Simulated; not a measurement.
# Simulated STM of 1T-NbTe2, 2 layers, AB, part 2 of 2

What would an STM show on 1T-NbTe2, 2 layers, AB at several biases?

Plane-wave DFT, PBE-D3(BJ), built-in PAW (the session's first sound run).

So far. Step 2 (Relaxation): The lattice constant a goes from 4.108 to 3.595 Å. Step 3 (Band densities for the images): Over the biases and setpoints the corrugation runs from 0.015 to 0.55 Å.

## 5. A changed input: efield.ramp_width = 0.15

Another changed input: it repeats the earlier run that gave the images with efield.ramp_width from 0.06 to 0.15; its output block differs too.

The input, input.yaml:

```yaml
crystal:
  lattice:
    - [3.5945943202, 0.0, 0.0]
    - [-1.7972971601, 3.1130099976, 0.0]
    - [0.0, 0.0, 27.599126455]
  atoms:
    - { symbol: Te, position: [0.6666666667, 0.3333333333, 0.3079807621] }
    - { symbol: Nb, position: [0.0, 0.0, 0.3761700028] }
    - { symbol: Te, position: [0.3333333333, 0.6666666667, 0.4436156695] }
    - { symbol: Te, position: [0.0, 0.0, 0.5563843447] }
    - { symbol: Nb, position: [0.3333333333, 0.6666666667, 0.6238300046] }
    - { symbol: Te, position: [0.6666666667, 0.3333333333, 0.6920192379] }
kpoints:
  mp_grid: { grid: [18, 18, 1] }
hamiltonian:
  xc: pbe
  dispersion: d3bj
scf:
  occupations: { method: fermi_dirac, width: 0.05 }
  convergence: { dr2_threshold: 1.0e-09 }
  n_extra_bands: 13
efield:
  axis: 3
  dipole_correction: true
  ramp_position: 0.97
  ramp_width: 0.15
output:
  band_densities: [{ e_range: [-2.0, 0] }, { e_range: [0, 2.0] }]
  write_potential: true
  write_density: true
  volumetric_format: npy
```

Command:

```
> dft run input.yaml --threads 4 --pin off --max-ram 6144MiB --backend cpu --events-out ev --progress --plain --runs-dir out
```

It took 18 s on 4 threads of Arm Neoverse V2, shared host; peak memory 1.1 GiB.

This step gave:

| Quantity | Value |
| --- | --- |
| dipole along the normal | -8.39e-6 e·Å |

Tip height over the top atom over a1 and a2. Constant current at the density 3.226e-04 e/Å^3, sample bias -2 V.

Values in Å, 12 rows by 16 columns, each cell a mean:
```
2.87 2.87 2.89 2.91 2.92 2.94 2.95 2.96 2.96 2.95 2.94 2.92 2.90 2.89 2.87 2.86
2.90 2.89 2.88 2.87 2.86 2.86 2.85 2.85 2.86 2.86 2.87 2.88 2.89 2.90 2.90 2.90
2.94 2.91 2.87 2.83 2.79 2.76 2.75 2.77 2.79 2.84 2.87 2.91 2.94 2.96 2.96 2.96
2.97 2.93 2.87 2.80 2.74 2.70 2.71 2.76 2.82 2.89 2.95 2.99 3.02 3.03 3.03 3.01
3.00 2.94 2.86 2.79 2.73 2.72 2.76 2.84 2.92 2.99 3.04 3.08 3.10 3.10 3.08 3.05
3.01 2.95 2.86 2.80 2.77 2.80 2.86 2.95 3.01 3.08 3.12 3.14 3.15 3.14 3.12 3.08
3.01 2.94 2.87 2.83 2.84 2.89 2.96 3.04 3.09 3.14 3.17 3.19 3.18 3.16 3.13 3.08
2.99 2.92 2.87 2.87 2.90 2.97 3.03 3.10 3.14 3.18 3.20 3.20 3.19 3.16 3.11 3.06
2.95 2.90 2.88 2.90 2.95 3.02 3.08 3.13 3.17 3.19 3.20 3.19 3.17 3.13 3.08 3.02
2.91 2.89 2.89 2.93 2.98 3.04 3.09 3.13 3.16 3.17 3.17 3.15 3.12 3.08 3.02 2.97
2.88 2.87 2.90 2.94 2.99 3.04 3.07 3.11 3.12 3.12 3.11 3.09 3.05 3.01 2.96 2.91
2.86 2.87 2.90 2.93 2.97 3.00 3.03 3.05 3.05 3.05 3.03 3.00 2.97 2.93 2.90 2.87
```
Columns: a1 from 0 to 0.96; rows upwards: a2 from 0 to 0.96.

Tip height over the top atom over a1 and a2. Constant current at the density 5.210e-04 e/Å^3, sample bias +2 V.

Ten even steps from '_' (2.92 Å) to '@' (3.03 Å):
```
############********++++++++++********############
########******++++++========++++++******##########
######****++++====----------====++++****##########
####****++++==----::::::::----==++++****####%%%%%%
####**++++==--::::......::::--==++++**####%%%%%%%%
##****++==--::....____....::--==++****##%%%%%%%%%%
##**++==--::..__________..::--==++**##%%%%%%%%%%%%
##**++==--::..________..::--==++**##%%%%%%%%%%%%%%
##**++--::..__________..::--++**####%%%%@@@@%%%%##
**++==--::..________..::--==++**##%%%%@@@@@@%%%%##
**++==--::....__....::--==++**##%%%%@@@@@@@@%%%%##
**++==--::::....::::--==++**##%%%%@@@@@@@@@@%%%%##
**++==----::::::----==++**##%%%%@@@@@@@@@@@@%%%%##
**++++==--------==++++**##%%%%@@@@@@@@@@@@@@%%%%##
****++==========++****##%%%%@@@@@@@@@@@@@@@@%%%%##
##**++++++++++++**####%%%%@@@@@@@@@@@@@@@@@@%%%%##
##****++++++****####%%%%@@@@@@@@@@@@@@@@@@@@%%%%##
##************##%%%%%%@@@@@@@@@@@@@@@@@@@@@@%%%%%%
####******####%%%%%%@@@@@@@@@@@@@@@@@@@@@@@@%%%%%%
############%%%%%%@@@@@@@@@@@@@@@@@@@@@@@@@@%%%%%%
##########%%%%%%%%@@@@@@@@@@@@@@@@@@@@@@@@%%%%%%%%
########%%%%%%%%%%%%%%%%%%%%%%%%%%%%%%%%%%%%%%%%%%
########%%%%%%%%%%%%%%%%%%%%%%%%%%%%%%%%%%%%%%%%##
########%%%%%%%%%%##################%%%%%%%%%%####
####################************##################
```
Columns: a1 from 0 to 0.96; rows upwards: a2 from 0 to 0.96.

| quantity | this run | earlier run | difference |
| --- | --- | --- | --- |
| work function, upper face (eV) | 4.576 | 4.576 | 4.4e-5 |
| decay constant at -2 V (Å⁻¹) | 1.225 | 1.225 | 5.2e-6 |
| corrugation at -2 V, setpoint from 3 Å (Å) | 0.5082 | 0.5082 | -7.5e-7 |
| decay constant at +2 V (Å⁻¹) | 1.025 | 1.025 | 2.7e-5 |
| corrugation at +2 V, setpoint from 3 Å (Å) | 0.1084 | 0.1084 | -2.2e-5 |

Nothing in the table moves by 0.01 in its unit.

## 6. Results

```
work function                                                         : 4.58 eV
filled states, sample bias -0.8 V, setpoint the mean density at 3 Å   : corrugation 0.40 Å, highest over Te
filled states, sample bias -0.8 V, setpoint the mean density at 4.5 Å : corrugation 0.10 Å, highest over Te
filled states, sample bias -2 V, setpoint the mean density at 3 Å     : corrugation 0.51 Å, highest over Te
filled states, sample bias -2 V, setpoint the mean density at 4.5 Å   : corrugation 0.14 Å, highest over Te
filled states, sample bias -3 V, setpoint the mean density at 3 Å     : corrugation 0.55 Å, highest over Te
filled states, sample bias -3 V, setpoint the mean density at 4.5 Å   : corrugation 0.17 Å, highest over Te
empty states, sample bias +0.8 V, setpoint the mean density at 3 Å    : corrugation 0.53 Å, highest over Te
empty states, sample bias +0.8 V, setpoint the mean density at 4.5 Å  : corrugation 0.19 Å, highest over Te
empty states, sample bias +2 V, setpoint the mean density at 3 Å      : corrugation 0.11 Å, highest over Te
empty states, sample bias +2 V, setpoint the mean density at 4.5 Å    : corrugation 0.015 Å, highest 2.1 Å off the nearest upper atom (Te)
empty states, sample bias +3 V, setpoint the mean density at 3 Å      : corrugation 0.12 Å, highest 2.1 Å off the nearest upper atom (Te)
empty states, sample bias +3 V, setpoint the mean density at 4.5 Å    : corrugation 0.038 Å, highest 2.1 Å off the nearest upper atom (Te)
```

What this shows: The bright spots lie over Te in the filled states and over Te or, by bias and height, over a site between the upper atoms in the empty states, with corrugations from 0.015 to 0.55 Å. Between 3 and 5 Å the density falls as exp(−2κz) with κ from 0.89 to 1.28 Å⁻¹, so the current drops by a factor of 5.9 to 13 per ångström. The Tersoff-Hamann model takes an s-wave tip and leaves out forces between tip and sample. The first relaxation ran with spin and lost its moment, and the later runs have none; other magnetic states were not tried. Spin-orbit coupling is left out, which matters for the bands of elements this heavy.

[Logs are printed without paths, hosts, clocks, repeated set-up lines and the standing remarks that a program may print on its own settings, such as how far it seeks lower states.]

[Hosts, paths, dates, database ids (printed as entryN), source tags and the programs' standing remarks are cut or masked in the printed files.]
